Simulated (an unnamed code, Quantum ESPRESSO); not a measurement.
# Ballistic transmission: Pd(111) with one reversed stacking step (an intrinsic fault), part 2 of 4

Wanted: the transmission near the Fermi level and the conductance of this junction: Pd(111) with one reversed stacking step (an intrinsic fault).

Quantum ESPRESSO 7.5; plane-wave DFT, PBE, GBRV ultrasoft pseudopotentials; cross-check by the unnamed code with PAW datasets.

So far. Step 2 (Self-consistent run): The run needed 13 iterations to bring the estimated error under 1e-07 Ry; the largest force on any atom, held or free, is 0.08 eV/Å.

### Step 3. Transmission with pwcond.x

Level of this step: transmission by pwcond, lead and junction from one cell; plane-wave DFT, PBE, GBRV ultrasoft pseudopotentials (Quantum ESPRESSO).

prefixt takes both regions from one run: the lead from 0 to bdl, the scattering region from bdl to bds (units of alat). ikind = 1 puts the same lead on both sides. The program's T_tot counts both spins in a run without spin; the tables below give T per spin.

cond.in reads:

```
&inputcond
  outdir = './out'
  prefixt = 'scf'
  tran_file = 'cond.dat'
  bdl = 2.4494897421
  bds = 16.3299316178
  ikind = 1
  ewind = 4.0
  epsproj = 1e-05
  nz1 = 7
  energy0 = 0.4
  denergy = -0.4
/
14
  0.00000000 0.00000000 0.01000000
  0.00000000 0.10000000 0.06000000
  0.00000000 0.20000000 0.06000000
  0.00000000 0.30000000 0.06000000
  0.00000000 0.40000000 0.06000000
  0.00000000 0.50000000 0.03000000
  0.10000000 0.20000000 0.06000000
  0.10000000 0.30000000 0.12000000
  0.10000000 0.40000000 0.12000000
  0.10000000 0.50000000 0.12000000
  0.20000000 0.40000000 0.06000000
  0.20000000 0.50000000 0.12000000
  0.20000000 0.60000000 0.06000000
  0.30000000 0.60000000 0.06000000
3
```

Run with:

```bash
OMP_NUM_THREADS=1 mpirun -n 4 pwcond.x -in cond.in > cond.out
```

Output:

```text
[banner, memory and clock lines left out]
Program PWCOND v.7.5 starts

          URL

     ./out/scf.save/

     IMPORTANT: XC functional enforced from input :
     Exchange-correlation= PBE
                           (   1   4   3   4   0   0   0)
     Any further DFT definition will be discarded
     Please, verify this is what you really want

     negative rho (up, down):  1.638E+00 0.000E+00
     Reading collected, re-writing distributed wavefunctions

===== INPUT FILE containing all the regions =====

     GEOMETRY:

     lattice parameter (alat)  =       5.2648  a.u.
     the volume                =    2063.7414 (a.u.)^3
     the cross section         =      24.0044 (a.u.)^2
     l of the unit cell        =      16.3299 (alat)
     number of atoms/cell      =           20
     number of atomic types    =            1

     crystal axes: (cart. coord. in units of alat)
               a(1) = (  1.0000  0.0000  0.0000 )
               a(2) = (  0.5000  0.8660  0.0000 )
               a(3) = (  0.0000  0.0000 16.3299 )

   Cartesian axes

     site n.     atom                  positions (alat units)
          1        Pd     tau(  1)=(  0.0000  0.0000 16.3299  )
          2        Pd     tau(  2)=(  0.5000  0.2887  0.8165  )
          3        Pd     tau(  3)=(  1.0000  0.5774  1.6330  )
          4        Pd     tau(  4)=(  0.0000  0.0000  2.4495  )
          5        Pd     tau(  5)=(  0.5000  0.2887  3.2660  )
          6        Pd     tau(  6)=(  1.0000  0.5774  4.0825  )
          7        Pd     tau(  7)=(  0.0000  0.0000  4.8990  )
          8        Pd     tau(  8)=(  0.5000  0.2887  5.7155  )
          9        Pd     tau(  9)=(  1.0000  0.5774  6.5320  )
         10        Pd     tau( 10)=(  0.5000  0.2887  7.3485  )
         11        Pd     tau( 11)=(  1.0000  0.5774  8.1650  )
         12        Pd     tau( 12)=(  0.0000  0.0000  8.9815  )
         13        Pd     tau( 13)=(  0.5000  0.2887  9.7980  )
         14        Pd     tau( 14)=(  1.0000  0.5774 10.6145  )
         15        Pd     tau( 15)=(  0.0000  0.0000 11.4310  )
         16        Pd     tau( 16)=(  0.5000  0.2887 12.2474  )
         17        Pd     tau( 17)=(  1.0000  0.5774 13.0639  )
         18        Pd     tau( 18)=(  0.0000  0.0000 13.8804  )
         19        Pd     tau( 19)=(  0.5000  0.2887 14.6969  )
         20        Pd     tau( 20)=(  1.0000  0.5774 15.5134  )

     nr1s                      =           24
     nr2s                      =           24
     nr3s                      =          360
     nr1sx                     =           24
     nr2sx                     =           24
     nr3sx                     =          360
     nr1                       =           24
     nr2                       =           24
     nr3                       =          400
     nr1x                      =           24
     nr2x                      =           24
     nr3x                      =          400

 _______________________________
  Radii of nonlocal spheres:

     type       ibeta     ang. mom.          radius (alat units)
       Pd         1         0                    0.4428
       Pd         2         0                    0.4428
       Pd         3         1                    0.4428
       Pd         4         1                    0.4428
       Pd         5         2                    0.4428
       Pd         6         2                    0.4428
----- General information -----

--- T calc. with identical leads (ikind=1) ---

     nrx                       =           24
     nry                       =           24
     nz1                       =            7

     energy0               =         4.0E-01
     denergy               =        -4.0E-01
     nenergy               =          3
     ecut2d                =         4.0E+01
     ewind                 =         4.0E+00
     epsproj               =         1.0E-05

     number of k_|| points=   14
                       cryst. coord.
        k(    1) = (   0.0000000   0.0000000), wk =   0.0100000
        k(    2) = (   0.0000000   0.1000000), wk =   0.0600000
        k(    3) = (   0.0000000   0.2000000), wk =   0.0600000
        k(    4) = (   0.0000000   0.3000000), wk =   0.0600000
        k(    5) = (   0.0000000   0.4000000), wk =   0.0600000
        k(    6) = (   0.0000000   0.5000000), wk =   0.0300000
        k(    7) = (   0.1000000   0.2000000), wk =   0.0600000
        k(    8) = (   0.1000000   0.3000000), wk =   0.1200000
        k(    9) = (   0.1000000   0.4000000), wk =   0.1200000
        k(   10) = (   0.1000000   0.5000000), wk =   0.1200000
        k(   11) = (   0.2000000   0.4000000), wk =   0.0600000
        k(   12) = (   0.2000000   0.5000000), wk =   0.1200000
        k(   13) = (   0.2000000   0.6000000), wk =   0.0600000
        k(   14) = (   0.3000000   0.6000000), wk =   0.0600000
----- Information about left/right lead -----

     nocros                   =           18
     noins                    =           36
     norb                     =           72
     norbf                    =          324
     nrz                      =           54

      iorb      type   ibeta   ang. mom.   m       position (alat)
        1        1       1        0        1   taunew(   1)=(  0.0000  0.0000  0.0000)
        2        1       2        0        1   taunew(   2)=(  0.0000  0.0000  0.0000)
        3        1       3        1        1   taunew(   3)=(  0.0000  0.0000  0.0000)
        4        1       3        1        2   taunew(   4)=(  0.0000  0.0000  0.0000)
        5        1       3        1        3   taunew(   5)=(  0.0000  0.0000  0.0000)
        6        1       4        1        1   taunew(   6)=(  0.0000  0.0000  0.0000)
        7        1       4        1        2   taunew(   7)=(  0.0000  0.0000  0.0000)
        8        1       4        1        3   taunew(   8)=(  0.0000  0.0000  0.0000)
        9        1       5        2        1   taunew(   9)=(  0.0000  0.0000  0.0000)
       10        1       5        2        2   taunew(  10)=(  0.0000  0.0000  0.0000)
       11        1       5        2        3   taunew(  11)=(  0.0000  0.0000  0.0000)
       12        1       5        2        4   taunew(  12)=(  0.0000  0.0000  0.0000)
       13        1       5        2        5   taunew(  13)=(  0.0000  0.0000  0.0000)
       14        1       6        2        1   taunew(  14)=(  0.0000  0.0000  0.0000)
       15        1       6        2        2   taunew(  15)=(  0.0000  0.0000  0.0000)
       16        1       6        2        3   taunew(  16)=(  0.0000  0.0000  0.0000)
       17        1       6        2        4   taunew(  17)=(  0.0000  0.0000  0.0000)
[...]
280        1       5        2        2   taunew( 280)=(  0.5000  0.2887 12.2474)
      281        1       5        2        3   taunew( 281)=(  0.5000  0.2887 12.2474)
      282        1       5        2        4   taunew( 282)=(  0.5000  0.2887 12.2474)
      283        1       5        2        5   taunew( 283)=(  0.5000  0.2887 12.2474)
      284        1       6        2        1   taunew( 284)=(  0.5000  0.2887 12.2474)
      285        1       6        2        2   taunew( 285)=(  0.5000  0.2887 12.2474)
      286        1       6        2        3   taunew( 286)=(  0.5000  0.2887 12.2474)
      287        1       6        2        4   taunew( 287)=(  0.5000  0.2887 12.2474)
      288        1       6        2        5   taunew( 288)=(  0.5000  0.2887 12.2474)
      289        1       1        0        1   taunew( 289)=(  1.0000  0.5774 13.0639)
      290        1       2        0        1   taunew( 290)=(  1.0000  0.5774 13.0639)
      291        1       3        1        1   taunew( 291)=(  1.0000  0.5774 13.0639)
      292        1       3        1        2   taunew( 292)=(  1.0000  0.5774 13.0639)
      293        1       3        1        3   taunew( 293)=(  1.0000  0.5774 13.0639)
      294        1       4        1        1   taunew( 294)=(  1.0000  0.5774 13.0639)
      295        1       4        1        2   taunew( 295)=(  1.0000  0.5774 13.0639)
      296        1       4        1        3   taunew( 296)=(  1.0000  0.5774 13.0639)
      297        1       5        2        1   taunew( 297)=(  1.0000  0.5774 13.0639)
      298        1       5        2        2   taunew( 298)=(  1.0000  0.5774 13.0639)
      299        1       5        2        3   taunew( 299)=(  1.0000  0.5774 13.0639)
      300        1       5        2        4   taunew( 300)=(  1.0000  0.5774 13.0639)
      301        1       5        2        5   taunew( 301)=(  1.0000  0.5774 13.0639)
      302        1       6        2        1   taunew( 302)=(  1.0000  0.5774 13.0639)
      303        1       6        2        2   taunew( 303)=(  1.0000  0.5774 13.0639)
      304        1       6        2        3   taunew( 304)=(  1.0000  0.5774 13.0639)
      305        1       6        2        4   taunew( 305)=(  1.0000  0.5774 13.0639)
      306        1       6        2        5   taunew( 306)=(  1.0000  0.5774 13.0639)
      307        1       1        0        1   taunew( 307)=(  0.0000  0.0000 13.8804)
      308        1       2        0        1   taunew( 308)=(  0.0000  0.0000 13.8804)
      309        1       3        1        1   taunew( 309)=(  0.0000  0.0000 13.8804)
      310        1       3        1        2   taunew( 310)=(  0.0000  0.0000 13.8804)
      311        1       3        1        3   taunew( 311)=(  0.0000  0.0000 13.8804)
      312        1       4        1        1   taunew( 312)=(  0.0000  0.0000 13.8804)
      313        1       4        1        2   taunew( 313)=(  0.0000  0.0000 13.8804)
      314        1       4        1        3   taunew( 314)=(  0.0000  0.0000 13.8804)
      315        1       5        2        1   taunew( 315)=(  0.0000  0.0000 13.8804)
      316        1       5        2        2   taunew( 316)=(  0.0000  0.0000 13.8804)
      317        1       5        2        3   taunew( 317)=(  0.0000  0.0000 13.8804)
      318        1       5        2        4   taunew( 318)=(  0.0000  0.0000 13.8804)
      319        1       5        2        5   taunew( 319)=(  0.0000  0.0000 13.8804)
      320        1       6        2        1   taunew( 320)=(  0.0000  0.0000 13.8804)
      321        1       6        2        2   taunew( 321)=(  0.0000  0.0000 13.8804)
      322        1       6        2        3   taunew( 322)=(  0.0000  0.0000 13.8804)
      323        1       6        2        4   taunew( 323)=(  0.0000  0.0000 13.8804)
      324        1       6        2        5   taunew( 324)=(  0.0000  0.0000 13.8804)
 ngper, shell number =           85          11
 ngper, n2d =           85          60
---  E-Ef =    0.4000000  k =    0.0000000   0.0000000
---  ie =          1  ik =          1
 Nchannels of the left tip =            1
 Right moving states:
   k1(2pi/a)   k2(2pi/a)   E-Ef (eV)
   0.3034766   0.0000017   0.4000000
 Left moving states:
   k1(2pi/a)   k2(2pi/a)   E-Ef (eV)
  -0.3034767   0.0000017   0.4000000

 to transmit
 Band j to band i transmissions and reflections:
    j         i     |T_ij|^2    |R_ij|^2

    1 -->     1     1.00000     0.00000
   Total T_j, R_j =    1.00000  0.00000

E-Ef(ev), T(x2 spins) =    0.4000000   1.9999994
---  E-Ef =    0.0000000  k =    0.0000000   0.0000000
---  ie =          2  ik =          1
 Nchannels of the left tip =            1
 Right moving states:
   k1(2pi/a)   k2(2pi/a)   E-Ef (eV)
   0.2404947   0.0000017   0.0000000
 Left moving states:
   k1(2pi/a)   k2(2pi/a)   E-Ef (eV)
  -0.2404947   0.0000017   0.0000000

 to transmit
 Band j to band i transmissions and reflections:
    j         i     |T_ij|^2    |R_ij|^2

    1 -->     1     1.00000     0.00000
   Total T_j, R_j =    1.00000  0.00000

E-Ef(ev), T(x2 spins) =    0.0000000   1.9999916
---  E-Ef =   -0.4000000  k =    0.0000000   0.0000000
---  ie =          3  ik =          1
 Nchannels of the left tip =            3
 Right moving states:
   k1(2pi/a)   k2(2pi/a)   E-Ef (eV)
   0.0953065   0.0000015  -0.4000000
   0.0953065   0.0000015  -0.4000000
   0.1818291   0.0000018  -0.4000000
 Left moving states:
   k1(2pi/a)   k2(2pi/a)   E-Ef (eV)
  -0.0953071   0.0000015  -0.4000000
  -0.0953071   0.0000015  -0.4000000
  -0.1818291   0.0000018  -0.4000000

 to transmit
 Band j to band i transmissions and reflections:
    j         i     |T_ij|^2    |R_ij|^2

    1 -->     1     0.72765     0.07330
    1 -->     2     0.00000     0.19904
    1 -->     3     0.00000     0.00000
   Total T_j, R_j =    0.72765  0.27235

    2 -->     1     0.00000     0.19904
    2 -->     2     0.72765     0.07330
    2 -->     3     0.00000     0.00000
   Total T_j, R_j =    0.72765  0.27235

    3 -->     1     0.00000     0.00000
    3 -->     2     0.00000     0.00000
    3 -->     3     0.99999     0.00001
   Total T_j, R_j =    0.99999  0.00001

E-Ef(ev), T(x2 spins) =   -0.4000000   4.9106028
 ngper, shell number =           79          44
 ngper, n2d =           79          59
[... further energies and points left out ...]
---  E-Ef =    0.4000000  k =    0.3000000   0.6000000
---  ie =          1  ik =         14
 Nchannels of the left tip =            0
 Right moving states:
   k1(2pi/a)   k2(2pi/a)   E-Ef (eV)
 Left moving states:
   k1(2pi/a)   k2(2pi/a)   E-Ef (eV)

 to transmit
          E-Ef(ev), T =    0.4000000   0.0000000
---  E-Ef =    0.0000000  k =    0.3000000   0.6000000
---  ie =          2  ik =         14
 Nchannels of the left tip =            1
 Right moving states:
   k1(2pi/a)   k2(2pi/a)   E-Ef (eV)
   0.3071436   0.0000019   0.0000000
 Left moving states:
   k1(2pi/a)   k2(2pi/a)   E-Ef (eV)
  -0.3070171   0.0000019   0.0000000

 to transmit
 Band j to band i transmissions and reflections:
    j         i     |T_ij|^2    |R_ij|^2

    1 -->     1     0.01190     0.98810
   Total T_j, R_j =    0.01190  0.98810

E-Ef(ev), T(x2 spins) =    0.0000000   0.0237920
---  E-Ef =   -0.4000000  k =    0.3000000   0.6000000
---  ie =          3  ik =         14
 Nchannels of the left tip =            1
 Right moving states:
   k1(2pi/a)   k2(2pi/a)   E-Ef (eV)
   0.2974458   0.0000020  -0.4000000
 Left moving states:
   k1(2pi/a)   k2(2pi/a)   E-Ef (eV)
  -0.2974390   0.0000020  -0.4000000

 to transmit
 Band j to band i transmissions and reflections:
    j         i     |T_ij|^2    |R_ij|^2

    1 -->     1     0.92014     0.07986
   Total T_j, R_j =    0.92014  0.07986

E-Ef(ev), T(x2 spins) =   -0.4000000   1.8402706
   T_tot     0.40000      0.83720E+00
   T_tot     0.00000      0.17282E+01
   T_tot    -0.40000      0.27471E+01

Note: The following floating-point exceptions are signalling: IEEE_UNDERFLOW_FLAG
Note: The following floating-point exceptions are signalling: IEEE_UNDERFLOW_FLAG
Note: The following floating-point exceptions are signalling: IEEE_UNDERFLOW_FLAG
Note: The following floating-point exceptions are signalling: IEEE_UNDERFLOW_FLAG
```

The run finished, but its numbers are not taken as the system's. The fault: channel counts that differ from the second code's on over 12 % of the mesh's weight.

(Continued in part 3 of 4.)

[Logs are printed without paths, hosts, clocks, repeated set-up lines and the standing remarks that a program may print on its own settings, such as how far it seeks lower states.]

[Hosts, paths, dates, database ids (printed as entryN), source tags and the programs' standing remarks are cut or masked in the printed files.]

[Maps of the electrostatic potential energy from the unnamed code leave out the sawtooth potential of an applied field or a dipole correction, so their vacuum need not be flat; planar profiles and work functions include it.]
